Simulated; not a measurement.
# Calculated records

### TlGa (built on the sites of a database entry of NaB): from the cell to its phonons

The structure is cubic, space group Fm-3m (No. 225). The conventional cell has a = 5.821 Å, b = 5.821 Å, c = 5.821 Å, α = 90.00°, β = 90.00°, γ = 90.00°. Nearest to Tl lie 6 Ga at 2.91 Å. Nearest to Ga lie 6 Tl at 2.91 Å. Farther neighbours are not listed.

```xyz
2
Lattice="0.0000 2.9107 2.9107 2.9107 0.0000 2.9107 2.9107 2.9107 0.0000" Properties=species:S:1:pos:R:3 pbc="T T T"
Tl    0.0000    0.0000    0.0000
Ga    2.9107    2.9107    2.9107
```

| Quantity | Value |
| --- | --- |
| method | DFT PBEsol, scalar-relativistic, plane waves, PseudoDojo norm-conserving pseudopotentials |
| program | unnamed code |
| settings of one run | cutoff 1088.46 eV, 12×12×12 k-mesh, Methfessel-Paxton occupations, smearing width 0.15 eV |
| cost | 5 runs, 13 min in all on 4 threads of Arm Neoverse V1, shared host (the runs of this entry) |
| notes | The structure was built from a prototype and need not be the compound’s stable phase. With no gap, or one that is small against the smearing, the frequencies hang on the k mesh and the smearing, most of all near Kohn anomalies. Spin-orbit coupling is left out, which can matter for the heavy elements here. The starting cell was built on a prototype and not taken from a measurement, so the phase need not exist. These are harmonic frequencies at zero temperature: anharmonic shifts, linewidths and thermal expansion are left out. |
| space group after relaxation (within 0.01 Å) | Fm-3m |
| volume per atom | 24.7 Å³ |
| electronic character | no gap on this mesh |
| highest optical mode at the zone centre (no LO-TO term) | 114 cm⁻¹ |
| lowest optical zone-centre mode | 114 cm⁻¹ |
| imaginary modes at Γ (the only wavevector solved) | none |

The structure is stable against zone-centre distortions, since no mode there is imaginary; runs at other wavevectors are not part of this account. The optical modes at Γ form one degenerate level at 114 cm⁻¹.

[Logs are printed without paths, hosts, clocks, repeated set-up lines and the standing remarks that a program may print on its own settings, such as how far it seeks lower states.]

[Hosts, paths, dates, database ids (printed as entryN), source tags and the programs' standing remarks are cut or masked in the printed files.]
